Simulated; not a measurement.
## 1T-CoClI monolayer in a perpendicular field

What dipole does a perpendicular field induce in the 1T-CoClI monolayer? A positive field points along +c.

Main program and level: unnamed code; plane-wave DFT, PBE-D3(BJ), built-in PAW.

### Step 1. The structure

The cell holds 3 atoms: 1 I, 1 Co and 1 Cl. Its edges and angles: a = 3.585 Å, b = 3.585 Å, c = 35.979 Å, α = 90.0°, β = 90.0°, γ = 120.0°. Vacuum lies along c.

Structure file:

```cif
data_structure
_symmetry_space_group_name_H-M 'P 1'
_symmetry_Int_Tables_number 1
_cell_length_a 3.5852
_cell_length_b 3.5852
_cell_length_c 35.9793
_cell_angle_alpha 90.000
_cell_angle_beta 90.000
_cell_angle_gamma 120.000
_cell_volume 400.51
loop_
_atom_site_label
_atom_site_type_symbol
_atom_site_fract_x
_atom_site_fract_y
_atom_site_fract_z
_atom_site_occupancy
I1 I 0.66667 0.33333 0.46555 1
Co2 Co 0.00000 0.00000 0.50960 1
Cl3 Cl 0.33333 0.66667 0.53445 1
```

### Step 2. Relaxing the slab

The starting cell is a guess, so the in-plane lattice and the atoms are relaxed first, with the slab cut off from its images along the normal.

File input.yaml:

```yaml
crystal:
  lattice:
    - [3.585201, 0.0, 0.0]
    - [-1.7926005, 3.1048751437, 0.0]
    - [0.0, 0.0, 35.9793226425]
  atoms:
    - { symbol: I, position: [0.6666666667, 0.3333333333, 0.4655451734] }
    - { symbol: Co, position: [0.0, 0.0, 0.5095953483], spin: 3.0 }
    - { symbol: Cl, position: [0.3333333333, 0.6666666667, 0.5344548266] }
  periodic: [true, true, false]
magnetization:
  spin_polarized: true
kpoints:
  mp_grid: { grid: [12, 12, 1] }
hamiltonian:
  xc: pbe
  dispersion: d3bj
scf:
  occupations: { method: fermi_dirac, width: 0.05 }
  convergence: { dr2_threshold: 1.0e-09 }
relax:
  f_tol: 0.004
  max_steps: 90
  cell: {}
output:
  write_potential: true
  write_density: true
  volumetric_format: npy
```

Started as:

```bash
dft run input.yaml --threads 4 --pin off --max-ram 6144MiB --backend cpu --events-out ev --progress --plain --runs-dir out
```

Numbers of over 12 decimals in the logs are rounded to 6 here.

Output:

```text
Warning: relax.cell: scf.convergence.dr2_threshold = 1e-9 eV is looser than the 1.92636787939e-10 eV advised for a relaxation that steers and ends on the stress (1e-10 eV for each atom of the cell: 3, times the square of relax.cell.stress_2d_tol = 0.05 N/m over 12.5 Å (the atoms' height at the walk's start and 5 Å past either face), 4.007e-2 GPa, over a crystal's default 0.05). What an SCF threshold leaves in a stress goes as its square root, and in the free energy as the threshold itself, and one threshold admits the most on a small cell: [figures from the program's tests cut] Set scf.convergence.dr2_threshold to 1.92636787939e-10 eV or tighter. [rest of the remark cut]
Engine: dft, x86_64-unknown-linux-gnu
Pseudopotentials: kind: paw
Pseudopotential: I, paw, valence charge 17, recommended cutoff 420 eV (normal), I.paw
Pseudopotential: Co, paw, valence charge 17, recommended cutoff 420 eV (normal), Co.paw
Pseudopotential: Cl, paw, valence charge 7, recommended cutoff 420 eV (normal), Cl.paw
Functional definition: PBE
  parameter kappa = 0.804
  parameter beta = 0.066725
  exchange = pbe_x(kappa = kappa, mu = beta*pi^2/3)
  correlation = pbe_c(beta = beta)
Crystal: 3 atoms, lattice volume = 400.507 Å³
Basis set: ecut = 420 eV, 7699 PW (Γ), exchange–correlation on 48×48×486 points (8 copies of the dense FFT grid, shifted against one another)
Bands: 27, of which v1, the nominal top of the filled ones, is band 21 counted from 1 (20 counted from 0)
Symmetry: 6 space group operations
Space group: P3m1 (ITA 156), of the structure as read, at distance tolerance 7.4e-5 Å
Magnetic group: BNS 156.49 (UNI 1279), of the structure as read, at distance tolerance 7.4e-5 Å
k-points: 19 of 144 (time reversal used)
Non-local potential: I, projectors of the file, l = 0: 2, l = 1: 2, l = 2: 2, l = 3: 2
Non-local potential: Co, projectors of the file, l = 0: 3, l = 1: 2, l = 2: 3, l = 3: 1
Non-local potential: Cl, projectors of the file, l = 0: 2, l = 1: 2, l = 2: 2
PAW form: soft (Blöchl's): semilocal exchange-correlation on the pseudo side does not see the compensation charge
PAW one-centre angular grid: I, 590 points (default); XC on 64 Gauss nodes
PAW one-centre angular grid: Co, 590 points (default); XC on 64 Gauss nodes
PAW one-centre angular grid: Cl, 110 points (default); XC on 64 Gauss nodes
Initial density: superposition of atomic densities (neutral atoms: chi_scale 0, normalization atom)
Starting moments: Σ|m| = 3 μB on 1 of 3 sites
Initial wavefunctions: pseudopotential atomic-orbital guess
Functional: x = pbe(κ = 0.804, μ = 0.219515), c = pbe(β = 0.066725)
iter 1 solved again at ethr=1.09e-3 eV; its pass at ethr=3.10e-3 eV (dr2=4.49e-1 eV) is discarded
SCF iter   1: F=—  HF=-13717.817569 eV  |F-HF|=—  |Δ(HF+E_count)|=         —  Δρ=1.09e-2 (↑6.08e-3 ↓1.09e-2)  dr2=4.57e-1  dr2_m=1.60e-1  M=2.935 μB ∫|m|=2.947 μB  β_m=0.30  ethr=1.09e-3  ⟨swp⟩=1.6  Hψ=11007  notcnv=0
Mixer restart at iter 1: flushing history
preconditioner: auto → LDOS  [metal: Δε(μ)=0.040 eV  Ē_g=10.549 eV  σ=0.050 eV  W_gap=0.19  n_scr=20 (ndim 8)  ℏωp=8.9 eV  f_vac=0.819  D(μ)=3.87/eV (n_scr^D=14)]
spin=Collinear: LDOS preconditioning applied to the charge; magnetization (m = ρ↑ − ρ↓) channel mixes plain (no charge-response kernel on spin).
SCF iter   2: F=—  HF=-13718.419828 eV  |F-HF|=—  |Δ(HF+E_count)|=   6.02e-1  Δρ=7.74e-3 (↑6.27e-3 ↓7.74e-3)  dr2=1.26e-1  dr2_m=1.25e-1  M=2.885 μB ∫|m|=2.900 μB  β_m=0.51  ethr=1.09e-3  ⟨swp⟩=5.4  Hψ=2771  notcnv=0  defer=17
SCF iter   3: F=—  HF=-13719.266719 eV  |F-HF|=—  |Δ(HF+E_count)|=         —  Δρ=1.92e-2 (↑1.86e-2 ↓1.92e-2)  dr2=1.49e-1  dr2_m=1.27e0  M=1.974 μB ∫|m|=2.047 μB  β_m=0.51  ethr=3.07e-4  ⟨swp⟩=5.3  Hψ=2815  notcnv=0  defer=62
Mixer restart at iter 3: flushing history
SCF iter   4: F=—  HF=-13719.387887 eV  |F-HF|=—  |Δ(HF+E_count)|=   1.21e-1  Δρ=1.61e-2 (↑1.54e-2 ↓1.61e-2)  dr2=8.04e-2  dr2_m=8.94e-1  M=1.662 μB ∫|m|=1.753 μB  β_m=0.32  ethr=3.07e-4  ⟨swp⟩=4.1  Hψ=1982  notcnv=0  defer=55
SCF iter   5: F=—  HF=-13719.456257 eV  |F-HF|=—  |Δ(HF+E_count)|=   6.84e-2  Δρ=7.95e-3 (↑7.95e-3 ↓6.40e-3)  dr2=3.69e-2  dr2_m=1.81e-1  M=1.215 μB ∫|m|=1.318 μB  β_m=0.63  ethr=1.96e-4  ⟨swp⟩=4.6  Hψ=2437  notcnv=0  defer=55
SCF iter   6: F=—  HF=-13719.448683 eV  |F-HF|=—  |Δ(HF+E_count)|=   7.57e-3  Δρ=4.06e-3 (↑4.06e-3 ↓3.52e-3)  dr2=9.62e-3  dr2_m=4.87e-2  M=1.027 μB ∫|m|=1.114 μB  β_m=0.63  ethr=8.99e-5  ⟨swp⟩=5.6  Hψ=2931  notcnv=0  defer=42
SCF iter   7: F=—  HF=-13719.453647 eV  |F-HF|=—  |Δ(HF+E_count)|=   4.96e-3  Δρ=1.50e-3 (↑1.13e-3 ↓1.50e-3)  dr2=6.71e-4  dr2_m=6.12e-3  M=1.052 μB ∫|m|=1.144 μB  β_m=0.75  ethr=2.35e-5  ⟨swp⟩=3.5  Hψ=2580  notcnv=0  defer=42
SCF iter   8: F=—  HF=-13719.454066 eV  |F-HF|=—  |Δ(HF+E_count)|=   4.19e-4  Δρ=4.45e-4 (↑4.33e-4 ↓4.45e-4)  dr2=4.22e-4  dr2_m=6.67e-4  M=1.033 μB ∫|m|=1.122 μB  β_m=0.74  ethr=1.64e-6  ⟨swp⟩=3.1  Hψ=2366  notcnv=0  defer=42
SCF iter   9: F=—  HF=-13719.454053 eV  |F-HF|=—  |Δ(HF+E_count)|=   1.25e-5  Δρ=4.70e-4 (↑4.40e-4 ↓4.70e-4)  dr2=6.98e-5  dr2_m=7.29e-4  M=1.029 μB ∫|m|=1.114 μB  β_m=0.73  ethr=1.03e-6  ⟨swp⟩=3.1  Hψ=2003  notcnv=0  defer=42
SCF iter  10: F=—  HF=-13719.454060 eV  |F-HF|=—  |Δ(HF+E_count)|=   6.39e-6  Δρ=2.15e-4 (↑2.15e-4 ↓2.09e-4)  dr2=1.34e-5  dr2_m=1.60e-4  M=1.030 μB ∫|m|=1.115 μB  β_m=0.87  ethr=1.70e-7  ⟨swp⟩=2.6  Hψ=1810  notcnv=0  defer=42
SCF iter  11: F=—  HF=-13719.454059 eV  |F-HF|=—  |Δ(HF+E_count)|=   7.56e-7  Δρ=4.70e-5 (↑4.70e-5 ↓4.53e-5)  dr2=1.06e-6  dr2_m=7.43e-6  M=1.031 μB ∫|m|=1.116 μB  β_m=0.79  ethr=3.26e-8  ⟨swp⟩=3.3  Hψ=2069  notcnv=0  defer=42
SCF iter  12: F=—  HF=-13719.454061 eV  |F-HF|=—  |Δ(HF+E_count)|=   1.83e-6  Δρ=3.27e-6 (↑1.44e-6 ↓3.27e-6)  dr2=1.62e-8  dr2_m=1.75e-8  M=1.031 μB ∫|m|=1.116 μB  β_m=0.89  ethr=2.58e-9  ⟨swp⟩=3.4  Hψ=2300  notcnv=0  defer=42
SCF iter  13: F=—  HF=-13719.454061 eV  |F-HF|=—  |Δ(HF+E_count)|=   6.98e-9  Δρ=2.05e-6 (↑1.70e-6 ↓2.05e-6)  dr2=5.69e-9  dr2_m=1.18e-8  M=1.031 μB ∫|m|=1.116 μB  β_m=0.85  ethr=3.96e-11  ⟨swp⟩=3.3  Hψ=2298  notcnv=0  defer=42
SCF iter  14: F=—  HF=-13719.454061 eV  |F-HF|=—  |Δ(HF+E_count)|=   2.04e-8  Δρ=6.92e-7 (↑6.80e-7 ↓6.92e-7)  dr2=3.09e-9  dr2_m=1.35e-9  M=1.031 μB ∫|m|=1.116 μB  β_m=0.72  ethr=1.39e-11  ⟨swp⟩=2.9  Hψ=2018  notcnv=0  defer=42
SCF iter  15: F=—  HF=-13719.454061 eV  |F-HF|=—  |Δ(HF+E_count)|=   2.89e-9  Δρ=2.13e-7 (↑5.46e-8 ↓2.13e-7)  dr2=9.32e-11  dr2_m=5.18e-11  M=1.031 μB ∫|m|=1.116 μB  β_m=0.82  ethr=7.55e-12  ⟨swp⟩=2.6  Hψ=1797  notcnv=0  defer=42
[...]
SCF iter   7: F=—  HF=-13719.896842 eV  |F-HF|=—  |Δ(HF+E_count)|=   6.42e-5  Δρ=1.96e-6 (↑1.96e-6 ↓1.62e-6)  dr2=8.82e-9  dr2_m=1.08e-8  M=2.825 μB ∫|m|=2.869 μB  β_m=0.87  ethr=4.44e-11  ⟨swp⟩=4.4  Hψ=2828  notcnv=0  defer=35
SCF iter   8: F=—  HF=-13719.896842 eV  |F-HF|=—  |Δ(HF+E_count)|=   1.13e-7  Δρ=5.76e-7 (↑5.76e-7 ↓5.44e-7)  dr2=1.15e-8  dr2_m=4.01e-10  M=2.825 μB ∫|m|=2.869 μB  β_m=0.74  ethr=2.15e-11  ⟨swp⟩=3.1  Hψ=2153  notcnv=0  defer=35
SCF iter   9: F=—  HF=-13719.896842 eV  |F-HF|=—  |Δ(HF+E_count)|=   1.93e-8  Δρ=4.67e-7 (↑4.67e-7 ↓3.07e-7)  dr2=9.12e-10  dr2_m=3.96e-10  M=2.825 μB ∫|m|=2.869 μB  β_m=0.68  ethr=2.15e-11  ⟨swp⟩=3.4  Hψ=1939  notcnv=0  defer=35
iter 10 met the thresholds in force, and the SCF goes on: an eigenvalue changes by 3.95 meV, over its tolerance of 0.05 meV (output.eigenvalues, Limitations)
SCF iter  10: F=-13719.896842 eV  HF=-13719.896842 eV  |F-HF|=4.77e-9  |Δ(HF+E_count)|=   6.44e-8  Δρ=1.29e-7 (↑6.21e-8 ↓1.29e-7)  dr2=1.98e-11  dr2_m=2.39e-11  M=2.825 μB ∫|m|=2.869 μB  β_m=0.81  ethr=2.22e-12  ⟨swp⟩=19.2  Hψ=8329  notcnv=0
iter 11 met the thresholds in force, and the SCF goes on: an eigenvalue changes by 3.57 meV, over its tolerance of 0.05 meV (output.eigenvalues, Limitations)
SCF iter  11: F=-13719.896842 eV  HF=-13719.896842 eV  |F-HF|=1.82e-9  |Δ(HF+E_count)|=   2.92e-9  Δρ=7.74e-8 (↑3.01e-8 ↓7.74e-8)  dr2=2.95e-11  dr2_m=8.75e-12  M=2.825 μB ∫|m|=2.869 μB  β_m=1.00  ethr=1.00e-12  ⟨swp⟩=8.4  Hψ=5835  notcnv=0
Mixer restart at iter 11: flushing history
iter 12 met the thresholds in force, and the SCF goes on: an eigenvalue changes by 0.07 meV, over its tolerance of 0.05 meV (output.eigenvalues, Limitations)
SCF iter  12: F=-13719.896842 eV  HF=-13719.896842 eV  |F-HF|=1.96e-10  |Δ(HF+E_count)|=   1.89e-9  Δρ=9.13e-8 (↑1.81e-8 ↓9.13e-8)  dr2=1.22e-10  dr2_m=7.20e-12  M=2.825 μB ∫|m|=2.869 μB  β_m=1.00  ethr=1.00e-12  ⟨swp⟩=8.5  Hψ=5508  notcnv=0  κ⁻¹=1.0e0(r=1)
iter 13 met the thresholds in force, and the SCF goes on: an eigenvalue changes by 0.06 meV, over its tolerance of 0.05 meV (output.eigenvalues, Limitations)
SCF iter  13: F=-13719.896842 eV  HF=-13719.896842 eV  |F-HF|=4.73e-11  |Δ(HF+E_count)|=  3.64e-11  Δρ=1.12e-7 (↑2.48e-8 ↓1.12e-7)  dr2=1.04e-10  dr2_m=1.46e-11  M=2.825 μB ∫|m|=2.869 μB  β_m=1.00  ethr=1.00e-12  ⟨swp⟩=6.7  Hψ=5015  notcnv=0  κ⁻¹=3.6e-2(r=2)
SCF iter  14: F=-13719.896842 eV  HF=-13719.896842 eV  |F-HF|=4.55e-11  |Δ(HF+E_count)|=  6.91e-11  Δρ=5.51e-8 (↑1.36e-8 ↓5.51e-8)  dr2=1.54e-11  dr2_m=3.96e-12  M=2.825 μB ∫|m|=2.869 μB  ethr=1.00e-12  ⟨swp⟩=6.3  Hψ=4930  notcnv=0
WARN: dispersion: an atom stands within reach of a switch of its C6 between two reference coordination numbers of its element: through that C6 alone, e_disp changes by 0.025 eV or more while the distances to its neighbours run over a stretch of 0.05 Å that contains this geometry (sites counted from 0 in the run's list of atoms or, in a supercell that it derives, in that cell's: here a list of 3) — site 1 (Co): coordination number 5.092 (about 4.80 to 5.38 with every neighbour 0.05 Å farther or nearer), switch near 5.352 between the references 2.926 (weight 1.00) and 7.779 (weight 0.00), e_disp changing by some 0.03 eV. [rest of the remark cut]
SCF 8 converged in 14 iterations: F = -13719.896842 eV  dr2 = 1.54e-11
relax step   8: F+E_penalty+E_count = -13719.89684178 eV  Δ(F+E_penalty+E_count) = -2.255e-3 eV  max|allowed force component| = 5.470e-4 eV/Å  Δτ_max = 0.0000 Å  P = +0.043 N/m  Ω = 434.157 Å³  fix = [c, alpha, beta]  reactions: c +0.000 N/m  stress off target by 4.32e-2 N/m on what of the cell is left free  SCF on the basis re-selected at this cell (its energy is not comparable with the rows above)  (14 SCF iters)
basis re-selected at this cell: Δ(F+E_penalty+E_count) = -2.255e-3 eV, ΔP = +0.044 N/m vs the last step (what re-selecting the basis moved, of the pressure what is left beyond the Pulay correction that the steps carried, after the strain that the cell walked since its last selection, with what the two solves' SCF thresholds leave and, on support functions, any second-order correction that the steps lacked; it is no measure of the basis error at this ecutwfc). The dense FFT grid was sized anew with the basis: this SCF ran on 25×25×243 points, the steps before it on 24×24×243, so part of this shift can come from that change (see relax.cell in the input reference). [rest of the remark cut]
WARN: The output density's exchange-correlation potential varies sharply where the density is thin. Do not read a vacuum level from v_tot or v_xc, or from such a field of the output density. On a cell that repeats whose density bears no net charge and no dipole along the vacuum's axis use v_es (v_loc + v_h of the components); under efield.dipole_correction with no amplitude use v_es + v_field, which holds any externa [...]
SCF converged after 14 iterations
an eigenvalue changed by more than its tolerance at an iteration that met the thresholds in force, so the SCF went on 4 times, its first undamped step at iteration 11: the last check found none over its tolerance
Magnetization: 2.8248 μB (21.9124 up, 19.0876 down)
Absolute magnetization: 2.8694 μB (∫|ρ↑−ρ↓|, with the PAW one-centre terms)
Spin contamination: 0.0293 ħ² per cell (⟨S²⟩ above its minimum at these occupations)
Per-site moments (μB) at R_I (Å): [(0.152622, 1.129924), (2.332187, 1.014108), (0.148606, 1.014108)]
Free energy (F): -13719.896842 eV
Harris-Foulkes:  -13719.896842 eV  (|F-HF|=4.55e-11)
Internal energy: -13719.879277 eV  (E = F + TS)
E sigma→0 (E₀):  -13719.888060 eV
Entropy (-TS):   -0.017564 eV (-5.855 meV/atom)
Fermi energy:    -5.444410 eV
--- Per-component energies (eV) ---
  E_band       = -1321.167361
  E_kinetic    = 794.404777
  E_local      = -102042.325987  (includes V_loc(G=0)·N_el)
  E_nonlocal   = 403.633793
  E_hartree    = 50441.002301
  E_xc         = -389.980538
  E_vxc        = -450.134774  (∫ρ·V_xc dr)
  E_paw        = -6995.512516  (= ΣΔE_a)
  E_vpaw       = -908.750413  (= ΣTr[D̂ρ^β])
  E_aug_tail   = 0.000163  (compensation charges beyond the density's cutoff)
  E_ewald      = 44069.553674
  E_disp       = -0.654945  (pairwise vdW)
  E_smearing   = -0.017564  (= −TS)
  E_closure    = -0.000000  (closes the sum)
  Σ components = -13719.896842   (vs F -13719.896842, Δ=0.00e0)
--- Forces (eV/Å), atoms counted from 1 ---
  atom   1  I     -0.00000000    -0.00000000     0.00001374
  atom   2  Co     0.00000000    -0.00000000     0.00053306
  atom   3  Cl     0.00000000     0.00000000    -0.00054712
  max |Σ_I F_I| component: 3.15e-7 eV/Å
--- 2D stress c σ (N/m, compression-positive) ---
        0.043201      -0.000000       0.000000
        0.000000       0.043201       0.000000
        0.000000       0.000000       0.000000
  P = ½ c Tr σ = 0.0432 N/m
--- Band table (eV; the first three rows and the last of 38) ---
  k-point 0 ↑: bands = [... 17 lower, -7.6063, -7.0057, -7.0057, -5.2301, -5.2301, -2.0624, -0.7482, -0.1137, ... 2 higher]
  k-point 1 ↑: bands = [... 17 lower, -7.5890, -7.0394, -6.9834, -5.5951, -5.3030, -1.8354, -0.6180, 0.0629, ... 2 higher]
  k-point 2 ↑: bands = [... 17 lower, -7.5114, -7.0773, -6.9741, -6.2962, -5.4672, -1.3055, -0.3851, 0.1844, ... 2 higher]
  k-point 18 ↓: bands = [... 17 lower, -5.8674, -5.7238, -5.4328, -4.5345, -4.0244, -0.7007, 0.9819, 1.9460, ... 2 higher]
  the weakly bound empty levels are not read free of the cell's end (no_gap_told)
--- Relaxed structure (7 steps of the walk, 7 accepted, 1 SCFs on fresh bases) ---
  F+E_penalty+E_count = -13719.89684178 eV   max|allowed force component| = 5.470e-4 eV/Å   (the final SCF, on the basis selected at the relaxed cell)
  cell:  # Å, volume = 434.1571 Å³
    - [3.732773, 0.0, 0]
    - [-1.866387, 3.232677, 0]
    - [0, 0, 35.9793226425]
  atoms:
    - { symbol: I, position: [0.666667, 0.333333, 0.460910] }
    - { symbol: Co, position: [0, 0, 0.507903] }
    - { symbol: Cl, position: [0.333333, 0.666667, 0.540782] }
```

Elapsed: 1.9 min, on 4 threads of Intel Xeon Platinum 8488C (Sapphire Rapids), shared host; peak memory 1 GiB.

The steps of the relaxation:

```tsv
step	energy less that of the first step (eV)	largest force component (eV/Å)	volume (Å³)
1	0.0000	2.0761	400.51
2	-0.2650	0.6096	391.93
3	-0.3955	0.3635	410.31
4	-0.4339	0.1404	423.96
5	-0.4404	0.0314	434.02
6	-0.4405	0.0133	434.39
7	-0.4405	0.0008	434.16
8*	-0.4428	0.0005	434.16
```

Relaxation steps marked * repeat the geometry before them on a plane-wave basis chosen anew for their cell, so energy and pressure can jump there.

Forces are held to the 6 operations that the run works with; a distortion that breaks them can't arise in this run.

```tsv
cell as run	before	after	change
a (Å)	3.585	3.733	+4.1 %
b (Å)	3.585	3.733	+4.1 %
```

The atoms that moved most (Å, along periodic axes as changes of fractional coordinates times the final cell, across vacuum about the mean position):

```tsv
atom	dx	dy	dz	length
Cl3	0.000	0.000	0.228	0.228
I1	0.000	0.000	-0.167	0.167
Co2	0.000	0.000	-0.061	0.061
```

The relaxed structure:

```
I Co Cl
1.0
     3.73277    0.00000    0.00000
    -1.86639    3.23268    0.00000
     0.00000    0.00000   35.97932
I Co Cl
1 1 1
Direct
  0.66667 0.33333 0.46091
  0.00000 0.00000 0.50790
  0.33333 0.66667 0.54078
```

Numbers from this step:

* energy at zero smearing: -13719.8881 eV
* total moment: 2.825 μB
* site moments: 0.1526, 2.332, 0.1486 μB

Site moment by atom:

```tsv
atom	site moment (μB)
I1	0.15
Co2	2.33
Cl3	0.15
```

The lattice constant a goes from 3.585 to 3.733 Å.

(Part 1 of 4 ends here.)

[Logs are printed without paths, hosts, clocks, repeated set-up lines and the standing remarks that a program may print on its own settings, such as how far it seeks lower states.]

[Hosts, paths, dates, database ids (printed as entryN), source tags and the programs' standing remarks are cut or masked in the printed files.]

[Maps of the electrostatic potential energy from the program leave out the sawtooth potential of an applied field or a dipole correction, so their vacuum need not be flat; planar profiles and work functions include it.]
